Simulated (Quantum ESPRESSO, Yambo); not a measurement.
# SnS2 (1T monolayer): G0W0 with Yambo, start to end, part 2 of 2

Aim: the G0W0 gap of SnS2 (1T monolayer) on PBE, step by step.

Quantum ESPRESSO 7.5 and Yambo 5.3.0; PBE and many-body steps on it, plane waves. Known limits of the many-body steps: not at the basis limit; no spin-orbit coupling.

So far. Step 3 (Bands along the symmetry lines): The gap is 1.564 eV, −0.064 eV from the run before at this level. Step 4 (Empty states on the mesh, 6×6×1 mesh, 484 bands): On this mesh the gap is 1.563 eV.

### Step 5. Conversion and set-up

This step: Yambo 5.3.0; conversion and set-up on PBE, plane waves, norm-conserving pseudopotentials.

The states are converted to the many-body program's format and the q mesh is built.

Run with:

```sh
> (cd o/x.save; p2y > p2y.log; mv SAVE ../..); yambo > setup.log
```

What it wrote:

```text
 Yambo, version 5.3.0

 [02] CORE Variables Setup
 =========================

  [02.01] Unit cells
  ==================

  Cell kind             :  HCP
  Atoms in the cell     :  Sn  S
  number of Sn atoms    :  1
  number of S  atoms    :  2

  List of atomic masses
  Mass of Sn    :  118.7100
  Mass of S     :  32.06000

  List of atomic coordinates    : [cc]
  Sn1       :   0.00000   0.00000  14.17295  order 1
  S1       : -0.41306E-09   4.0422       16.970      order 2
  S2       :   3.50068   2.02112  11.37561  order 3

  Alat factors          :   7.00137   6.06336  28.34589 [a.u.]
  Direct lattice volume :   1203.34    [a.u.]
  Direct lattice vectors:  A[ 1 ]  A[ 2 ]  A[ 3 ]
   A[ 1 ]:   1.0000      0.31166E-10   0.0000      [iru]
    7.0014      0.18897E-09   0.0000      [cc]
   A[ 2 ]: -0.500000  1.000000  0.000000  [iru]
  -3.500685  6.063364  0.000000  [cc]
   A[ 3 ]:  0.000000  0.000000  1.000000  [iru]
    0.00000   0.00000  28.34589  [cc]

  Recip. lattice volume :  0.206136 [a.u.]
  Recip. lattice vectors:  B[ 1 ]  B[ 2 ]  B[ 3 ]
   B[ 1 ]:  1.000000  0.500000  0.000000  [iku]
   0.897422  0.518127 -0.000000  [cc]
   B[ 2 ]: -0.31166E-10   1.0000       0.0000      [iku]
  -0.27969E-10   1.0363       0.0000      [cc]
   B[ 3 ]:  0.000000  0.000000  1.000000  [iku]
   0.000000 -0.000000  0.221661  [cc]

  [02.02] Symmetries
  ==================

  Inversion symmetry    : yes
  Spatial inversion     : yes
  Inversion index       :   7
  K-space Time-reversal : no
  Magnetic symmetries   : no
  Group table correct   : yes
  Symmetries units      :  [cc]

   [S  1]:   1.0000     -0.23836E-26   0.0000      0.69680E-16   1.0000       0.0000       0.0000       0.0000       1.0000
   [S  2]:   1.0000      0.53982E-10   0.0000      0.31167E-10  -1.0000       0.0000       0.0000       0.0000      -1.0000
   [S  3]: -0.500000  0.866025  0.000000 -0.866025 -0.500000  0.000000  0.000000  0.000000  1.000000
[...]
[S 11]:  0.500000  0.866025  0.000000  0.866025 -0.500000  0.000000  0.000000  0.000000  1.000000
   [S 12]:  0.500000 -0.866025  0.000000 -0.866025 -0.500000  0.000000  0.000000  0.000000  1.000000

  [02.03] Reciprocal space
  ========================

  nG shells         :   5603
  nG charge         :  125187
  nG WFs            :  18625
  nC WFs            :  15646
  G-vecs. in first 80 shells:  [ Number ]
     1    3    5    7    9   15   27   29   41
    53   55   67   79   81   93   95  101  113
   125  137  149  151  163  175  181  193  205
[...]
787   811   823   835   847   871   873   885
  ...
  Shell energy in first 80 shells:  [ mHa ]
[...]
4583.32      4604.33      4642.78      4688.71      4815.10      4832.20      4856.77      4930.47      4962.15
    5053.30      5120.23      5148.36      5225.27      5330.66      5352.01      5446.37      5527.54      5685.27
[...]
K/Q-points units:
  rlu = crystal or reduced units; cc = cartesian coordinates; iku = interal k-units

  K [1]          [rlu]:  0.000000  0.000000  0.000000
         WF components:  15641
  K [2]          [rlu]:  0.20630E-26  0.16667       0.0000
         WF components:  15646
  K [3]          [rlu]:  0.84079E-27  0.33333       0.0000
         WF components:  15634
  K [4]          [rlu]: -0.21499E-26 -0.50000       0.0000
         WF components:  15632
  K [5]          [rlu]:  0.166667  0.166667  0.000000
         WF components:  15636
  K [6]          [rlu]:  0.166667  0.333333  0.000000
         WF components:  15646
  K [7]          [rlu]:  0.333333  0.333333  0.000000
         WF components:  15642

  [02.05] Energies & Occupations
  ==============================

  [X] === General ===
  [X] Electronic Temperature                        :  0.000000  0.000000 [eV K]
  [X] Bosonic    Temperature                        :  0.000000  0.000000 [eV K]
  [X] Finite Temperature mode                       : no
  [X] El. density                                   :  0.19067E+24 [cm-3]
  [X] Fermi Level                                   : -1.472908 [eV]

  [X] === Gaps and Widths ===
  [X] Conduction Band Min                           :  1.563148 [eV]
  [X] Valence Band Max                              :  0.000000 [eV]
  [X] Filled Bands                                  :  17
  [X] Empty Bands                                   :    18   484
  [X] Direct Gap                                    :  1.797267 [eV]
  [X] Direct Gap localized at k                     :   4
  [X] Indirect Gap                                  :  1.563148 [eV]
  [X] Indirect Gap between kpts                     :   2   4
  [X] Last valence band width                       :  0.560806 [eV]
  [X] 1st conduction band width                     :  1.274000 [eV]

  E @ K [1]:  [eV]
  -128.7679  -84.5429  -84.5429  -84.5401  -20.7563  -20.7563  -20.7233  -20.7001
[...]
occ @ K [1]
[...]
E @ K [2]:  [eV]
[...]
occ @ K [2]
[...]
E @ K [3]:  [eV]
[...]
occ @ K [3]
[...]
E @ K [4]:  [eV]
[...]
occ @ K [4]
[...]
E @ K [5]:  [eV]
[...]
occ @ K [5]
[...]
E @ K [6]:  [eV]
[...]
occ @ K [6]
[...]
E @ K [7]:  [eV]
[...]
occ @ K [7]
[...]
0.000000  0.000000  0.000000  0.000000  0.000000  0.000000  0.000000  0.000000
   0.000000  0.000000  0.000000  0.000000  0.000000  0.000000  0.000000  0.000000

 [03] Transferred momenta grid and indexing
 ==========================================

 IBZ Q-points                                      :   7
 BZ  Q-points                                      :   36

 K/Q-points units:
 rlu = crystal or reduced units; cc = cartesian coordinates; iku = interal k-units

 Q [1]          [rlu]:  0.000000  0.000000  0.000000
 Q [2]          [rlu]:  0.13410E-16  0.16667       0.0000
 Q [3]          [rlu]:  0.26820E-16  0.33333       0.0000
 Q [4]          [rlu]: -0.40230E-16 -0.50000       0.0000
 Q [5]          [rlu]:  0.166667  0.166667  0.000000
 Q [6]          [rlu]:  0.166667  0.333333  0.000000
 Q [7]          [rlu]:  0.333333  0.333333  0.000000

  [03.01] X indexes
  =================

   [03.01.01] Sigma indexes
   ========================

 [06] Game Over & Game summary
```

### Step 6. Screening and self-energy, 6×6×1 mesh, 234 bands, screening to 176.9 eV

G0W0 replaces the xc potential by the self-energy, built once from these orbitals. Only a window of levels is corrected, while the sums run over the empty bands that the input names.

This step: G0W0 on PBE, plane waves, norm-conserving pseudopotentials.

File gw2.in:

```
HF_and_locXC
gw0
dyson
ppa
em1d
rim_cut
rim_w
RandQpts= 3000000
RandGvec= 100 RL
CUTGeo= "slab z"
RandGvecW= 9 RL
EXXRLvcs= 84 Ry
VXCRLvcs= 336 Ry
Chimod= "HARTREE"
% BndsRnXp
 1 | 234 |
%
NGsBlkXp= 13 Ry
% LongDrXp
 1 | 1 | 0 |
%
% GbndRnge
 1 | 234 |
%
DysSolver= "n"
ExtendOut
PPAPntXp= 27.21138 eV
% QPkrange
 2 | 2 | 16 | 19 |
 4 | 4 | 16 | 19 |
 1 | 1 | 16 | 19 |
%
```

Run with:

```sh
> OMP_NUM_THREADS=1 mpirun -n 4 yambo -F gw2.in -J gw2 -C gw2 > gw2.log
```

What it wrote:

```text
 Yambo, version 5.3.0

 [02] CORE Variables Setup
 =========================

  [... cell, symmetries and grids as in the set-up ...]

  [02.05] Energies & Occupations
  ==============================

  [X] === General ===
  [X] Electronic Temperature                        :  0.000000  0.000000 [eV K]
  [X] Bosonic    Temperature                        :  0.000000  0.000000 [eV K]
  [X] Finite Temperature mode                       : no
  [X] El. density                                   :  0.19067E+24 [cm-3]
  [X] Fermi Level                                   : -1.472908 [eV]

  [X] === Gaps and Widths ===
  [X] Conduction Band Min                           :  1.563148 [eV]
  [X] Valence Band Max                              :  0.000000 [eV]
  [X] Filled Bands                                  :  17
  [X] Empty Bands                                   :    18   484
  [X] Direct Gap                                    :  1.797267 [eV]
  [X] Direct Gap localized at k                     :   4
  [X] Indirect Gap                                  :  1.563148 [eV]
  [X] Indirect Gap between kpts                     :   2   4
  [X] Last valence band width                       :  0.560806 [eV]
  [X] 1st conduction band width                     :  1.274000 [eV]

 [03] Transferred momenta grid and indexing
 ==========================================

 IBZ Q-points                                      :   7
 BZ  Q-points                                      :   36

 K/Q-points units:
 rlu = crystal or reduced units; cc = cartesian coordinates; iku = interal k-units

 Q [1]          [rlu]:  0.000000  0.000000  0.000000
 Q [2]          [rlu]:  0.13410E-16  0.16667       0.0000
 Q [3]          [rlu]:  0.26820E-16  0.33333       0.0000
 Q [4]          [rlu]: -0.40230E-16 -0.50000       0.0000
 Q [5]          [rlu]:  0.166667  0.166667  0.000000
 Q [6]          [rlu]:  0.166667  0.333333  0.000000
 Q [7]          [rlu]:  0.333333  0.333333  0.000000

 [04] Coloumb potential Random Integration (RIM)
 ===============================================

 Performing RIM of v_slab

  [04.01] RIM initialization
  ==========================

  * Diagonal components only detected *

  8 x (sBL volume)        :  0.045808 [a.u.]
  sBZ random points       :  3000000
  Points outside the sBZ  :  24000829
  RL volume               :  0.206136 [a.u.]
  Integrated volume       :  0.206128 [a.u.]

  [04.02] RIM integrals
  =====================

  Gamma point sphere radius             :  0.040553 [a.u.]
  Points outside the sphere             :  2398884
  [Int_sBZ(q=0) 1/q^2]*(Vol_sBZ)^(-1/3) =:  7.515217
                                 should be <:  7.795600

  Summary of Coulomb integrals for non-metallic bands |Q|[au] RIM/Bare

  Q [1] 0.100000E-4 0.964033 * Q [2] 0.172709 1.010439
  Q [5] 0.299141 1.028269 * Q [3] 0.345418 1.025741
  Q [6] 0.456945 1.018321 * Q [4] 0.518127 1.014873
  Q [7] 0.598282 1.011508
  Non-periodic chartesian directions : none
  Optical renormalization            :  28.34589 [au]
  Polarizability dimension           : length

 [05] Coloumb potential CutOffslab
 =================================

 Cut directionsZ
 Slab Cutoff:Z
 Symmetry test passed : yes

 [06] Dipoles
 ============

  [06.01] Setup: observables and procedures
  =========================================

  [WARNING] [x,Vnl] slows the Dipoles computation. To neglect it rename the ns.kb_pp file

 [07] Dynamic Dielectric Matrix (PPA)
 ====================================

 [WR./gw2//ndb.pp]---------------------------------------------------------------
  Brillouin Zone Q/K grids (IBZ/BZ)                :    7   36    7   36
  RL vectors                                       :  18639 [WF]
  Coulomb cutoff potential                         : slab z
  Electronic Temperature                           :  0.000000 [K]
  Bosonic    Temperature                           :  0.000000 [K]
  PPA    diel. fun.  energies                      : Perdew, Burke & Ernzerhof(X)+Perdew, Burke & Ernzerhof(C)
  wavefunctions                                    : Perdew, Burke & Ernzerhof(X)+Perdew, Burke & Ernzerhof(C)
  Global Gauge                                     : length
  X matrix size                                    :   939
  X band range                                     :    1  234
  X e/h energy range                               : -1.000000 -1.000000 [eV]
  X Time ordering                                  : R
  X Hxc Kernel                                     : HARTREE
  X Drude frequency                                :  0.000000  0.000000
  X poles                                          :  100.0000 [o/o]
  RL vectors in the sum                            :  18639
  [r,Vnl] included                                 : yes
  Field direction                                  :  0.707107E-5  0.707107E-5   0.00000
  BZ energy Double Grid                            : no
  BZ energy DbGd points                            : 0
  BZ Q point size factor                           : -1.000000
  X Optical Averaged directions                    : none

 [08] Local Exchange-Correlation + Non-Local Fock
 ================================================

 [VXC] Plane waves :  125187
 [EXS] Plane waves :  15665

 QP @ state[ 1 ] K range:  1  2
 QP @ state[ 1 ] b range:  16  19
 QP @ state[ 2 ] K range:   4   4
 QP @ state[ 2 ] b range:  16  19

 [xc] Functional : Perdew, Burke & Ernzerhof(X)+Perdew, Burke & Ernzerhof(C)
 [xc] LIBXC used to calculate xc functional
  PP Number of Atomic Species                      :  2
  NLCC RL compoments                               :  125187
  PP Number of Atomic Species                      :  2
  NLCC RL compoments                               :  125187

 [xc] E_xc :  -22.34428 [Ha]
      E_xc :  -44.68856 [Ry]

  Local XC kind (lXC) : Perdew, Burke & Ernzerhof(X)+Perdew, Burke & Ernzerhof(C)
  Non-Local XC kind (nlXC) : Hartree-Fock

  Corrections @ K [1] :  [eV]
 <16|nlXC|16> = -16.03823 -0.28032E-17 <16|lXC|16> = -13.56241  0.18405E-29
 <17|nlXC|17> = -16.03823 -0.68628E-17 <17|lXC|17> = -13.56241  0.37763E-15
 <18|nlXC|18> = -9.232934  0.20347E-17 <18|lXC|18> = -12.72253  0.18882E-15
 <19|nlXC|19> = -6.687434  0.27104E-17 <19|lXC|19> = -10.93135  0.15217E-28

  Corrections @ K [2] :  [eV]
 <16|nlXC|16> = -15.66621 -0.59999E-17 <16|lXC|16> = -12.40260  0.37763E-15
 <17|nlXC|17> = -15.99790  0.10422E-16 <17|lXC|17> = -13.50484 -0.30978E-15
 <18|nlXC|18> = -9.729943  0.23666E-17 <18|lXC|18> = -13.51638 -0.94408E-16
 <19|nlXC|19> = -6.545910  0.12067E-18 <19|lXC|19> = -10.89919 -0.47204E-16

  Corrections @ K [4] :  [eV]
 <16|nlXC|16> = -15.91974 -0.24239E-16 <16|lXC|16> = -12.81514  0.56057E-29
 <17|nlXC|17> = -15.98566  0.83550E-17 <17|lXC|17> = -13.33579  0.14161E-15
 <18|nlXC|18> = -9.005769  0.17692E-17 <18|lXC|18> = -12.41369 -0.47204E-16
 <19|nlXC|19> = -6.372811 -0.15857E-17 <19|lXC|19> = -10.74007 -0.70806E-16

 [09] Dyson equation: Newton solver
 ==================================

  [09.01] RIM-W interpolation
  ===========================

  [WARNING] RIM-W works only for 2D semiconductors with slab cutoff
  Found compatible q grid: 2D
  q_min[ 1 ]:  0.16667      0.16015E-11   0.0000     [rlu]
   0.166667  0.083333  0.000000 [iku]
  q_min[ 2 ]:  0.43907E-11  0.16667       0.0000     [rlu]
  -0.80364E-12  0.16667       0.0000     [iku]
  G-vectors :   9
  G-vectors loaded:   63
  Number of interpolated frequencies:  2

  Evaluating coefficients q = 0
  Evaluating coefficients q = 0

  [09.02] RIM-W integrals
  =======================

  8 x (sBL volume)        :  0.045808 [a.u.]
  sBZ random points       :  3000000
  Points outside the sBZ  :  24000829
  RL volume               :  0.206136 [a.u.]
  Integrated volume       :  0.206128 [a.u.]

  [09.03] RIM integrals
  =====================

  Comparison between head Wc = W - v averages: < Wc > [au] RIM-W/RIM

   < -Wc [Q = 1] > 0.287859E-1 0.271062E-4 * < -Wc [Q = 2] > 0.005051 0.004874
   < -Wc [Q = 3] > 0.961349E-3 0.943662E-3 * < -Wc [Q = 4] > 0.332921E-3 0.329292E-3
   < -Wc [Q = 5] > 0.001390 0.001361 * < -Wc [Q = 6] > 0.471734E-3 0.466973E-3
   < -Wc [Q = 7] > 0.230197E-3 0.228997E-3

  Comparison between head Wc = W - v averages: < Wc > [au] RIM-W/RIM

   < -Wc [G = 1,G`=0] > 0.287859E-1 0.271062E-4 * < -Wc [G = 2,G`=0] >-0.001887 0.000000
   < -Wc [G = 3,G`=0] >-0.001887 0.000000 * < -Wc [G = 4,G`=0] > 0.746038E-5  0.00000
   < -Wc [G = 5,G`=0] > 0.747714E-5  0.00000 * < -Wc [G = 6,G`=0] > 0.136052E-3  0.00000
   < -Wc [G = 7,G`=0] > 0.136033E-3  0.00000 * < -Wc [G = 8,G`=0] >-0.289641E-4  0.00000
   < -Wc [G = 9,G`=0] >-0.289629E-4  0.00000

 [10] G0W0 (W PPA)
 =================

 [  GW  ] Bands range     :    1  234
 [GW/PPA] G damping       :  0.100000 [eV]

 QP @ state[ 1 ] K range:  1  2
 QP @ state[ 1 ] b range:  16  19
 QP @ state[ 2 ] K range:   4   4
 QP @ state[ 2 ] b range:  16  19

  Sc/G bands                                       :    1  234
  Sc/G damping                                     :  0.100000 ev
  Sc bands terminator                              : no
  Sx RL components                                 :  15665

  QP @ state[ 1 ] K range                          :  1  2
  QP @ state[ 1 ] b range                          :  16  19
  QP @ state[ 2 ] K range                          :   4   4
  QP @ state[ 2 ] b range                          :  16  19
  GF energies kind                                 : Perdew, Burke & Ernzerhof(X)+Perdew, Burke & Ernzerhof(C)
  GF WF`s kind                                     : Perdew, Burke & Ernzerhof(X)+Perdew, Burke & Ernzerhof(C)
  Xs energies kind                                 : Perdew, Burke & Ernzerhof(X)+Perdew, Burke & Ernzerhof(C)
  Xs WF`s kind                                     : Perdew, Burke & Ernzerhof(X)+Perdew, Burke & Ernzerhof(C)

 [14] Game Over & Game summary
```

This step gave:

* G0W0 gap on the points computed: 3.083 eV
* starting gap on the mesh: 1.563 eV
* k of the valence top: 0, 0.1667, 0
* k of the conduction bottom: 0, -0.5, 0
* least direct G0W0 gap on the computed points: 3.355 eV
* Z at the valence top: 0.7536
* Z at the conduction bottom: 0.7809

The gap on the mesh goes from 1.56 eV to 3.08 eV, a correction of +1.52 eV. The start differs from the 1.63 eV found before because the two sample other k points.

Limits: finite bands, cutoff and mesh; no spin-orbit coupling. v1 is the top filled band, c1 the lowest empty one. Levels before and after the correction, in eV, zero at the valence-band top of each column:

```tsv
	conduction bottom	valence top
Kohn-Sham	1.56	0.00
G0W0	3.08	0.00
```

```tsv
	level	energy (eV)
Kohn-Sham	(0 0.167 0) v2	-0.613
Kohn-Sham	(0 0.167 0) v1	0.000
Kohn-Sham	(0 0.167 0) c1	2.837
Kohn-Sham	(0 0.167 0) c2	4.634
Kohn-Sham	(0 -0.5 0) v2	-0.429
Kohn-Sham	(0 -0.5 0) v1	-0.234
Kohn-Sham	(0 -0.5 0) c1	1.563
Kohn-Sham	(0 -0.5 0) c2	4.796
G0W0	(0 0.167 0) v2	-0.815
G0W0	(0 0.167 0) v1	0.000
G0W0	(0 0.167 0) c1	4.433
G0W0	(0 0.167 0) c2	6.072
G0W0	(0 -0.5 0) v2	-0.586
G0W0	(0 -0.5 0) v1	-0.272
G0W0	(0 -0.5 0) c1	3.083
G0W0	(0 -0.5 0) c2	6.270
```

### Step 7. Where the time went

Times are wall times on the hardware named with each run, good to a factor of about two.

```tsv
step	time	memory (GiB)
ground state	29 s	0.66
bands along the symmetry lines	17 s	0.48
empty states on the mesh	4.9 min	2.8
```

### Step 8. Outcome

```json
{
 "PBE gap": "1.56 eV, indirect",
 "G0W0 gap on the mesh": "3.08 eV",
 "GW settings": "6×6×1 mesh, 234 bands, screening to 176.9 eV, Godby-Needs plasmon pole",
 "known limits": "not at the basis limit; no spin-orbit coupling"
}
```

In words: G0W0 moves the gap on the mesh from 1.56 eV to 3.08 eV (+1.52 eV), with Z of 0.75 and 0.78 at the edges. Only 3 of the mesh's irreducible points were corrected, so a valley elsewhere could overtake. The dearest step here is «screening and self-energy». Bands and cutoff are finite, so the gap is not at the basis limit. The miss can reach some tenths of an eV and take either sign; the mesh is an error of its own. In the G0W0 run levels were corrected at 3 k points alone, so a gap called «on the mesh» is the least over those, and an edge elsewhere would be missed. The many-body steps are scalar-relativistic: spin-orbit coupling is not in them.

[Paths, hosts, dates, memory and timing lines, banners, echoed tables and standing remarks are left out of the program output.]

[Logs are printed without paths, hosts, clocks, repeated set-up lines and the standing remarks that a program may print on its own settings, such as how far it seeks lower states.]

[Runs of the session that timed out or met a known fault of the program may be left out.]

[Hosts, paths, dates, database ids (printed as entryN), source tags and the programs' standing remarks are cut or masked in the printed files.]
